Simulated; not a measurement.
# WTe2/WTe2 (bilayer of trigonal-prismatic sheets, stacked parallel): band gap by G0W0 on PBE

Aim: the quasiparticle gap of WTe2/WTe2 (bilayer of trigonal-prismatic sheets, stacked parallel), starting from PBE.

Method: PBE, then G0W0 on it, plane waves, PAW.

## 1. Set-up

The cell holds 6 atoms: 2 W and 4 Te. Cell: a = 3.550 Å, b = 3.550 Å, c = 48.300 Å, α = 90.0°, β = 90.0°, γ = 120.0°. Regions: layer 1 (WTe2), 3 atoms (1 W and 2 Te); layer 2 (WTe2), 3 atoms (1 W and 2 Te). Vacuum lies along c.

The start is a generated structure, not a measured one. At the settings of the band run the largest force is still 0.16 eV/Å. Spin-orbit coupling is left out unless a step names it. The Coulomb interaction is cut off across the vacuum.

## 2. Relaxation

A relaxation at this level of theory: leftover forces would pass straight into the levels.

This step: DFT, PBE-D3(BJ), plane waves, PAW; PAW set soft_1.

input.yaml reads:

```yaml
crystal:
  lattice:
    - [3.55, 0.0, 0.0]
    - [-1.775, 3.0743901834, 0.0]
    - [0.0, 0.0, 48.3]
  atoms:
    - { symbol: W, position: [0.3333333333, 0.6666666667, 0.4283643893] }
    - { symbol: Te, position: [0.6666666667, 0.3333333333, 0.4658385093] }
    - { symbol: Te, position: [0.6666666667, 0.3333333333, 0.3908902692] }
    - { symbol: W, position: [0.0, 0.0, 0.5716356107] }
    - { symbol: Te, position: [0.3333333333, 0.6666666667, 0.6091097308] }
    - { symbol: Te, position: [0.3333333333, 0.6666666667, 0.5341614907] }
  periodic: [true, true, false]
kpoints:
  mp_grid: { grid: [9, 9, 1] }
hamiltonian:
  xc: pbe
  dispersion: d3bj
  pseudopotentials: { kind: paw, paw: { folder: soft_1 } }
scf:
  occupations: { method: fermi_dirac, width: 0.02 }
relax:
  f_tol: 0.01
  max_steps: 100
  cell: {}
output:
  write_density: true
  write_potential: true
  elf: true
  volumetric_format: npy
```

The run is started by

```
$ dft run input.yaml --threads 8 --pin off --max-ram 17510MiB --backend cpu --events-out ev --progress --plain --runs-dir out
```

Numbers of over 12 decimals in the logs are rounded to 6 here.

What it wrote:

```text
Engine: dft, x86_64-unknown-linux-gnu
Pseudopotentials: kind: paw
Pseudopotential: W, paw, valence charge 14, recommended cutoff 420 eV (normal), soft_1/W.paw
Pseudopotential: Te, paw, valence charge 16, recommended cutoff 420 eV (normal), soft_1/Te.paw
Functional definition: PBE
  parameter kappa = 0.804
  parameter beta = 0.066725
  exchange = pbe_x(kappa = kappa, mu = beta*pi^2/3)
  correlation = pbe_c(beta = beta)
Crystal: 6 atoms, lattice volume = 527.150 Å³
Basis set: ecut = 420 eV, 10187 PW (Γ), exchange–correlation on 48×48×648 points (8 copies of the dense FFT grid, shifted against one another)
Bands: 56, of which v1, the nominal top of the filled ones, is band 46 counted from 1 (45 counted from 0)
Symmetry: 6 space group operations
Space group: P3m1 (ITA 156), of the structure as read, at distance tolerance 8.1e-5 Å
k-points: 12 of 81 (time reversal used)
Non-local potential: W, projectors of the file, l = 0: 3, l = 1: 2, l = 2: 2, l = 3: 1
Non-local potential: Te, projectors of the file, l = 0: 2, l = 1: 2, l = 2: 2, l = 3: 1
PAW form: soft (Blöchl's): semilocal exchange-correlation on the pseudo side does not see the compensation charge
PAW one-centre angular grid: W, 590 points (default); XC on 64 Gauss nodes
PAW one-centre angular grid: Te, 590 points (default); XC on 64 Gauss nodes
Initial density: superposition of atomic densities (neutral atoms: chi_scale 0, normalization atom)
Initial wavefunctions: pseudopotential atomic-orbital guess
Functional: x = pbe(κ = 0.804, μ = 0.219515), c = pbe(β = 0.066725)
SCF iter   1: F=—  HF=-48695.825825 eV  |F-HF|=—  |Δ(HF+E_count)|=         —  Δρ=1.56e-2  dr2=4.15e0  ethr=3.10e-3  ⟨swp⟩=17.2  Hψ=4542  notcnv=0
preconditioner: auto → Resta (q_TF=auto, 2.040 Å⁻¹)  ε∞=2.6  [insulator: Δε(μ)=0.668 eV  Ē_g=7.637 eV  σ=0.020 eV  W_gap=1.00  n_scr=30 (ndim 8)  ℏωp=9.7 eV  f_vac=0.696  D(μ)=0.00/eV (n_scr^D=0)  ε∞_Penn≈2.6  vacuum switching on, ρ_ref=4.2e-3 e/Å³]
SCF iter   2: F=—  HF=-48695.395729 eV  |F-HF|=—  |Δ(HF+E_count)|=   4.30e-1  Δρ=1.32e-2  dr2=2.00e0  ethr=3.10e-3  ⟨swp⟩=3.9  Hψ=1248  notcnv=0  defer=44
SCF iter   3: F=—  HF=-48695.157506 eV  |F-HF|=—  |Δ(HF+E_count)|=   2.38e-1  Δρ=5.64e-3  dr2=3.64e-1  ethr=2.17e-3  ⟨swp⟩=3.7  Hψ=1103  notcnv=0  defer=44
SCF iter   4: F=—  HF=-48695.110154 eV  |F-HF|=—  |Δ(HF+E_count)|=   4.74e-2  Δρ=2.22e-3  dr2=4.55e-2  ethr=3.95e-4  ⟨swp⟩=2.8  Hψ=1092  notcnv=0  defer=46
SCF iter   5: F=—  HF=-48695.110706 eV  |F-HF|=—  |Δ(HF+E_count)|=   5.52e-4  Δρ=9.44e-4  dr2=5.11e-2  ethr=4.94e-5  ⟨swp⟩=4.5  Hψ=1302  notcnv=0  defer=46
SCF iter   6: F=—  HF=-48695.107336 eV  |F-HF|=—  |Δ(HF+E_count)|=   3.37e-3  Δρ=4.16e-4  dr2=5.94e-4  ethr=4.94e-5  ⟨swp⟩=3.4  Hψ=947  notcnv=0  defer=46
SCF iter   7: F=—  HF=-48695.107687 eV  |F-HF|=—  |Δ(HF+E_count)|=   3.51e-4  Δρ=2.10e-4  dr2=3.64e-3  ethr=6.45e-7  ⟨swp⟩=4.0  Hψ=1658  notcnv=0  defer=46
SCF iter   8: F=—  HF=-48695.107457 eV  |F-HF|=—  |Δ(HF+E_count)|=   2.30e-4  Δρ=7.73e-5  dr2=1.35e-4  ethr=6.45e-7  ⟨swp⟩=3.0  Hψ=1014  notcnv=0  defer=46
SCF iter   9: F=—  HF=-48695.107451 eV  |F-HF|=—  |Δ(HF+E_count)|=   5.83e-6  Δρ=3.24e-5  dr2=2.08e-5  ethr=1.47e-7  ⟨swp⟩=3.2  Hψ=1012  notcnv=0  defer=46
SCF iter  10: F=—  HF=-48695.107653 eV  |F-HF|=—  |Δ(HF+E_count)|=   2.02e-4  Δρ=2.97e-5  dr2=2.15e-5  ethr=2.26e-8  ⟨swp⟩=3.3  Hψ=1229  notcnv=0  defer=46
SCF iter  11: F=—  HF=-48695.107652 eV  |F-HF|=—  |Δ(HF+E_count)|=   1.01e-6  Δρ=5.97e-6  dr2=3.00e-7  ethr=2.26e-8  ⟨swp⟩=3.0  Hψ=960  notcnv=0  defer=46
SCF iter  12: F=—  HF=-48695.107652 eV  |F-HF|=—  |Δ(HF+E_count)|=   1.45e-7  Δρ=5.09e-6  dr2=5.38e-7  ethr=1.09e-10  ⟨swp⟩=16.2  Hψ=6573  notcnv=0
SCF iter  13: F=-48695.107652 eV  HF=-48695.107652 eV  |F-HF|=2.13e-8  |Δ(HF+E_count)|=   5.16e-8  Δρ=1.23e-6  dr2=3.08e-8  ethr=1.09e-10  ⟨swp⟩=12.5  Hψ=6174  notcnv=0
SCF 1 converged in 13 iterations: F = -48695.107652 eV  dr2 = 3.08e-8
  greatest PAW one-centre occupation: 0.999 electrons in one spin orbital (limit 2), on the W atom at site 0 (counted from 0), in its partial waves of l = 0
relax step   1: F+E_penalty+E_count = -48695.10765179 eV  Δ(F+E_penalty+E_count) = +0.000e0 eV  max|allowed force component| = 5.532e-2 eV/Å  Δτ_max = 0.0000 Å  P = -2.666 N/m  Ω = 527.150 Å³  fix = [c, alpha, beta]  reactions: c -0.000 N/m  (13 SCF iters, dr2 threshold 1.00e-7 eV, accepted)
[...]
relax step   2: F+E_penalty+E_count = -48695.09234833 eV  Δ(F+E_penalty+E_count) = +1.530e-2 eV  max|allowed force component| = 2.190e-1 eV/Å  Δτ_max = 0.1380 Å  P = +2.464 N/m  Ω = 504.842 Å³  energy of the carried Pulay correction = +1.683e-3 eV  fix = [c, alpha, beta]  (11 SCF iters, dr2 threshold 6.00e-7 eV, rejected (line search))
[...]
relax step   3: F+E_penalty+E_count = -48695.11562534 eV  Δ(F+E_penalty+E_count) = -7.974e-3 eV  max|allowed force component| = 3.242e-1 eV/Å  Δτ_max = 0.0660 Å  P = +1.697 N/m  Ω = 510.932 Å³  energy of the carried Pulay correction = +1.214e-3 eV  fix = [c, alpha, beta]  reactions: c +0.000 N/m  (14 SCF iters, accepted)
[...]
relax step   4: F+E_penalty+E_count = -48695.12863503 eV  Δ(F+E_penalty+E_count) = -1.301e-2 eV  max|allowed force component| = 3.045e-2 eV/Å  Δτ_max = 0.0619 Å  P = -0.018 N/m  Ω = 514.547 Å³  energy of the carried Pulay correction = +9.387e-4 eV  fix = [c, alpha, beta]  reactions: c -0.000 N/m  (8 SCF iters, dr2 threshold 6.00e-7 eV, accepted)
[...]
relax step   5: F+E_penalty+E_count = -48695.12896230 eV  Δ(F+E_penalty+E_count) = -3.273e-4 eV  max|allowed force component| = 3.974e-3 eV/Å  Δτ_max = 0.0270 Å  P = +0.023 N/m  Ω = 515.115 Å³  energy of the carried Pulay correction = +8.957e-4 eV  fix = [c, alpha, beta]  reactions: c +0.000 N/m  (10 SCF iters, dr2 threshold 5.80e-8 eV, accepted)
[...]
relax step   6: F+E_penalty+E_count = -48695.12806727 eV  Δ(F+E_penalty+E_count) = +8.950e-4 eV  max|allowed force component| = 3.959e-3 eV/Å  Δτ_max = 0.0000 Å  P = +0.020 N/m  Ω = 515.115 Å³  fix = [c, alpha, beta]  reactions: c +0.000 N/m  stress off target by 2.03e-2 N/m on what of the cell is left free  SCF on the basis re-selected at this cell (its energy is not comparable with the rows above)  (8 SCF iters)
basis re-selected at this cell: Δ(F+E_penalty+E_count) = +8.950e-4 eV, ΔP = -0.002 N/m vs the last step (what re-selecting the basis moved, of the pressure what is left beyond the Pulay correction that the steps carried, after the strain that the cell walked since its last selection, with what the two solves' SCF thresholds leave and, on support functions, any second-order correction that the steps lacked; it is no m [...]
WARN: The output density's exchange-correlation potential varies sharply where the density is thin. Do not read a vacuum level from v_tot or v_xc, or from such a field of the output density. On a cell that repeats whose density bears no net charge and no dipole along the vacuum's axis use v_es (v_loc + v_h of the components); under efield.dipole_correction with no amplitude use v_es + v_field, which holds any externa [...]
SCF converged after 8 iterations
Free energy (F): -48695.128067 eV
Harris-Foulkes:  -48695.128067 eV  (|F-HF|=1.40e-9)
Internal energy: -48695.128067 eV  (E = F + TS)
E sigma→0 (E₀):  -48695.128067 eV
Fermi energy:    -4.049942 eV
--- Per-component energies (eV) ---
  E_band       = -2811.706481
  E_kinetic    = 1536.802137
  E_local      = -560615.244497  (includes V_loc(G=0)·N_el)
  E_nonlocal   = 216.543399
  E_hartree    = 279417.713030
  E_xc         = -1025.138872
  E_vxc        = -870.677437  (∫ρ·V_xc dr)
  E_paw        = -35844.356558  (= ΣΔE_a)
  E_vpaw       = -1914.557006  (= ΣTr[D̂ρ^β])
  E_aug_tail   = 0.000644  (compensation charges beyond the density's cutoff)
  E_ewald      = 267621.333834
  E_disp       = -2.781184  (pairwise vdW)
  E_smearing   = -0.000000  (= −TS)
  E_closure    = -0.000000  (closes the sum)
  Σ components = -48695.128067   (vs F -48695.128067, Δ=0.00e0)
--- Forces (eV/Å), atoms counted from 1 ---
  atom   1  W      0.00000000     0.00000000    -0.00395879
  atom   2  Te    -0.00000000    -0.00000000     0.00005189
  atom   3  Te     0.00000000    -0.00000000    -0.00288452
  atom   4  W      0.00000000     0.00000000     0.00004564
  atom   5  Te    -0.00000000    -0.00000000     0.00329142
  atom   6  Te     0.00000000    -0.00000000     0.00345455
  max |Σ_I F_I| component: 1.77e-7 eV/Å
--- 2D stress c σ (N/m, compression-positive) ---
        0.020287       0.000000       0.000000
        0.000000       0.020287      -0.000000
        0.000000      -0.000000       0.000000
  P = ½ c Tr σ = 0.0203 N/m
--- Band table (eV; the first three rows and the last of 12) ---
  k-point 0: bands = [... 42 lower, -5.4622, -5.4622, -5.4340, -4.6073, -1.5843 (-1.5842°), -1.5843 (-1.5842°), -1.4356 (-1.4356°), -1.4356 (-1.4356°), ... 6 higher]
  k-point 1: bands = [... 42 lower, -5.6651, -5.4882, -5.3812, -4.7279, -2.1488, -2.0777, -2.0137, -1.8841, ... 6 higher]
  k-point 2: bands = [... 42 lower, -5.8292, -5.7685, -5.5631, -5.3182, -3.1008, -2.7660, -2.3460, -2.3159, ... 6 higher]
  k-point 11: bands = [... 42 lower, -6.7133, -6.5801, -4.7030, -4.5995, -3.4910, -3.4209, -2.7852, -2.6632, ... 6 higher]
  ° read free of the cell's end (the report's vacuum.weakly_bound_levels)
--- Relaxed structure (5 steps of the walk, 4 accepted, 1 SCFs on fresh bases) ---
  F+E_penalty+E_count = -48695.12806727 eV   max|allowed force component| = 3.959e-3 eV/Å   (the final SCF, on the basis selected at the relaxed cell)
  cell:  # Å, volume = 515.1145 Å³
    - [3.509240, 0.0, 0]
    - [-1.754620, 3.039091, 0]
    - [0, 0, 48.3]
  atoms:
    - { symbol: W, position: [0.333333, 0.666667, 0.428632] }
    - { symbol: Te, position: [0.666667, 0.333333, 0.466387] }
    - { symbol: Te, position: [0.666667, 0.333333, 0.390912] }
    - { symbol: W, position: [-1.881296680804257e-17, -2.467162276908891e-17, 0.571329] }
    - { symbol: Te, position: [0.333333, 0.666667, 0.609091] }
    - { symbol: Te, position: [0.333333, 0.666667, 0.533650] }
```

It took 46 s on 8 threads of Intel Xeon at 2.80GHz (Skylake/Cascade Lake), shared host; peak memory 1.5 GiB.

Relaxation path:

| step | energy less that of the first step (eV) | largest force component (eV/Å) | volume (Å³) |
| --- | --- | --- | --- |
| 1 | 0.0000 | 0.0553 | 527.15 |
| 2 | 0.0153 | 0.2190 | 504.84 |
| 3 | -0.0080 | 0.3242 | 510.93 |
| 4 | -0.0210 | 0.0305 | 514.55 |
| 5 | -0.0213 | 0.0040 | 515.11 |
| 6* | -0.0204 | 0.0040 | 515.11 |

Relaxation steps marked * repeat the geometry before them on a plane-wave basis chosen anew for their cell, so energy and pressure can jump there. Relaxation step 2 was tried and not accepted.

Forces are held to the 6 operations that the run works with; a distortion that breaks them can't arise in this run.

| cell as run | before | after | change |
| --- | --- | --- | --- |
| a (Å) | 3.550 | 3.509 | -1.1 % |
| b (Å) | 3.550 | 3.509 | -1.1 % |

The atoms that moved most (Å, along periodic axes as changes of fractional coordinates times the final cell, across vacuum about the mean position):

| atom | dx | dy | dz | length |
| --- | --- | --- | --- | --- |
| Te2 | 0.000 | 0.000 | 0.027 | 0.027 |
| Te6 | 0.000 | 0.000 | -0.025 | 0.025 |
| W4 | 0.000 | 0.000 | -0.015 | 0.015 |
| W1 | 0.000 | 0.000 | 0.013 | 0.013 |

The relaxed structure:

```xyz
6
Lattice="3.5092 0.0000 0.0000 -1.7546 3.0391 0.0000 0.0000 0.0000 48.3000" Properties=species:S:1:pos:R:3
W     0.0000    2.0261   20.7029
Te    1.7546    1.0130   22.5265
Te    1.7546    1.0130   18.8810
W     0.0000    0.0000   27.5952
Te    0.0000    2.0261   29.4191
Te    0.0000    2.0261   25.7753
```

## 3. The PBE band structure

Levels along a band path, at the cheap level, show where the edges lie and whether the meshes to come will hold them.

This step: DFT, PBE, plane waves, PAW; PAW set soft_1.

The cell differs from the one that the last finished run ended in (c 48.300 → 44.300 Å).

input.yaml reads:

```yaml
crystal:
  lattice:
    - [3.5092395537, 0.0, 0.0]
    - [-1.7546197768, 3.0390906015, 0.0]
    - [0.0, 0.0, 44.3]
  atoms:
    - { symbol: W, position: [0.3333333333, 0.6666666667, 0.4221862876] }
    - { symbol: Te, position: [0.6666666667, 0.3333333333, 0.4633510253] }
    - { symbol: Te, position: [0.6666666667, 0.3333333333, 0.3810605692] }
    - { symbol: W, position: [0.0, 0.0, 0.5777675803] }
    - { symbol: Te, position: [0.3333333333, 0.6666666667, 0.6189394308] }
    - { symbol: Te, position: [0.3333333333, 0.6666666667, 0.536686501] }
  periodic: [true, true, false]
kpoints:
  mp_grid: { grid: [6, 6, 1] }
  band_path:
    path:
      - [0, 0, 0]
      - [0.5, 0, 0]
      - [0.3333333333333, 0.3333333333333, 0]
      - [0, 0, 0]
    npoints: 10
hamiltonian:
  xc: pbe
  pseudopotentials: { kind: paw, paw: { folder: soft_1 } }
scf:
  occupations: { method: fermi_dirac, width: 0.02 }
  n_extra_bands: 6
output:
  eigenvalues: true
  forces: true
  stress: true
  write_density: true
  write_potential: true
  elf: true
  volumetric_format: npy
```

What it wrote:

```text
[...]
Crystal: 6 atoms, lattice volume = 472.455 Å³
Basis set: ecut = 420 eV, 9179 PW (Γ), exchange–correlation on 48×48×600 points (8 copies of the dense FFT grid, shifted against one another)
Bands: 52, of which v1, the nominal top of the filled ones, is band 46 counted from 1 (45 counted from 0)
Symmetry: 6 space group operations
[...]
k-points: 7 of 36 (time reversal used)
[...]
SCF iter   1: F=—  HF=-48693.133921 eV  |F-HF|=—  |Δ(HF+E_count)|=         —  Δρ=1.67e-2  dr2=4.71e0  ethr=3.10e-3  ⟨swp⟩=14.1  Hψ=2242  notcnv=0
[...]
SCF iter  13: F=-48692.342280 eV  HF=-48692.342280 eV  |F-HF|=5.84e-8  |Δ(HF+E_count)|=   2.33e-8  Δρ=1.95e-6  dr2=7.02e-8  ethr=1.09e-10  ⟨swp⟩=28.1  Hψ=3885  notcnv=0
SCF 1 converged in 13 iterations: F = -48692.342280 eV  dr2 = 7.02e-8
[...]
NSCF: frozen V_eff on 31 k-points
SCF converged after 13 iterations
Free energy (F): -48692.342280 eV
[...]
Internal energy: -48692.342280 eV  (E = F + TS)
E sigma→0 (E₀):  -48692.342280 eV
Fermi energy:    -4.046577 eV
[...]
--- Forces (eV/Å), atoms counted from 1 ---
  atom   1  W      0.00000000    -0.00000000    -0.06972695
  atom   2  Te    -0.00000000     0.00000000    -0.01213919
  atom   3  Te    -0.00000000     0.00000000    -0.15590744
  atom   4  W      0.00000000    -0.00000000     0.06697634
  atom   5  Te     0.00000000     0.00000000     0.15810155
  atom   6  Te     0.00000000     0.00000000     0.01270864
  max |Σ_I F_I| component: 1.30e-5 eV/Å
--- 2D stress c σ (N/m, compression-positive) ---
        4.266742       0.000000       0.000000
        0.000000       4.266742       0.000000
        0.000000       0.000000       0.000000
  P = ½ c Tr σ = 4.2667 N/m
--- Band table (eV; the first three rows and the last of 7) ---
  k-point 0: bands = [... 42 lower, -5.4621, -5.4621, -5.4344, -4.6080, -1.5843 (-1.5843°), -1.5843 (-1.5843°), -1.4354, -1.4354, ... 2 higher]
  k-point 1: bands = [... 42 lower, -5.8926, -5.5835, -5.4308, -4.9814, -2.7124, -2.4852, -2.2836, -2.0681, ... 2 higher]
  k-point 2: bands = [... 42 lower, -5.9078, -5.7536, -5.4751, -5.3491, -3.1700, -2.8245, -2.7647, -2.6090, ... 2 higher]
  k-point 6: bands = [... 42 lower, -6.7134, -6.5798, -4.7013, -4.5975, -3.4910, -3.4208, -2.7852, -2.6626, ... 2 higher]
  ° read free of the cell's end (the report's vacuum.weakly_bound_levels)
```

The job ended after 9 s (8 threads; peak memory 1.6 GiB; 61 s of CPU time).

Numbers from this step:

```yaml
filled_bands: 46
gap: 1.044 eV
valence_top_at: K
conduction_bottom_at: k = (0.200, 0.200, 0.000)
least_direct_gap: 1.106 eV
cell_height: 44.3 Å
thickness_between_outer_atoms: 10.54 Å
ionisation_potential_top_face: 4.638 eV
electron_affinity_top_face: 3.594 eV
```

The gap is indirect, with the least direct gap 0.06 eV higher.

Electronic bands along the path, in eV, zero at the top of the highest nominally filled band:

| point | band 43 | band 44 | band 45 | band 46 | band 47 | band 48 | band 49 | band 50 |
| --- | --- | --- | --- | --- | --- | --- | --- | --- |
| Γ | -0.86 | -0.86 | -0.84 | -0.01 | 3.01 | 3.01 | 3.16 | 3.16 |
| halfway | -1.20 | -1.11 | -1.06 | -0.88 | 1.40 | 1.76 | 2.11 | 2.32 |
| M | -1.15 | -1.02 | -0.62 | -0.42 | 1.76 | 1.83 | 1.95 | 2.15 |
| halfway | -2.07 | -1.83 | -0.43 | -0.29 | 1.59 | 1.66 | 2.21 | 2.32 |
| K | -2.12 | -1.98 | -0.10 | 0.00 | 1.11 | 1.18 | 1.81 | 1.93 |
| halfway | -1.29 | -1.03 | -0.68 | -0.64 | 1.14 | 1.44 | 1.92 | 1.96 |
| Γ | -0.86 | -0.86 | -0.84 | -0.01 | 3.01 | 3.01 | 3.16 | 3.16 |

Valence density in the ca plane at fractional y = 0.667, with atoms of W and Te within 0.2 Å of it. It is the smooth field of the valence electrons, not physical close to the nuclei.

Ten steps, logarithmic in the rise over the least value, from '0' (0 e/Å³) to '9' (16 e/Å³), each cell a mean:
```
00000000000000001122222111222222100001111222
00000000000000001123322111122332100001111223
00000000000000000122222222222222100011222222
00000000000000000112222344322211100123443222
00000000000000000011123677532110001236775321
00000000000000000001124777642110001247997321
00000000000000000001124777632110001247986321
00000000000000000011223566422111000134654321
00000000000000000112222232222221100112232222
```
Columns run along c (16.0 Å, from fractional 0.22 to 0.58 of the cell), rows up along a (3.5 Å). Atoms in or near the plane, at fractional coordinates: W at (0.42, 0.33), Te at (0.54, 0.33).

ELF in the ca plane at fractional y = 0.667, with atoms of W and Te within 0.2 Å of it. It is the smooth field of the valence electrons, not physical close to the nuclei.

Values, 5 rows by 16 columns, each cell a mean:
```
0.00 0.00 0.00 0.00 0.05 0.44 0.66 0.51 0.43 0.41 0.52 0.61 0.18 0.21 0.33 0.20
0.00 0.00 0.00 0.00 0.03 0.29 0.57 0.55 0.34 0.32 0.54 0.53 0.18 0.47 0.49 0.28
0.00 0.00 0.00 0.00 0.00 0.04 0.18 0.34 0.48 0.50 0.34 0.17 0.35 0.45 0.25 0.37
0.00 0.00 0.00 0.00 0.00 0.01 0.09 0.26 0.49 0.50 0.26 0.10 0.41 0.36 0.15 0.34
0.00 0.00 0.00 0.00 0.01 0.15 0.43 0.51 0.35 0.35 0.50 0.40 0.23 0.57 0.48 0.35
```
Columns run along c (16.0 Å, from fractional 0.22 to 0.58 of the cell), rows up along a (3.5 Å). Atoms in or near the plane, at fractional coordinates: W at (0.42, 0.33), Te at (0.54, 0.33).

(Part 1 of 2 ends here.)

[Paths, hosts, dates, memory and timing lines, banners, echoed tables and standing remarks are left out of the program output.]

[Logs are printed without paths, hosts, clocks, repeated set-up lines and the standing remarks that a program may print on its own settings, such as how far it seeks lower states.]

[Runs of the session that timed out or met a known fault of the program may be left out.]

[Cells called generated may have been cut or substituted from an entry of the Crystallography Open Database or the Materials Project.]

[Hosts, paths, dates, database ids (printed as entryN), source tags and the programs' standing remarks are cut or masked in the printed files.]
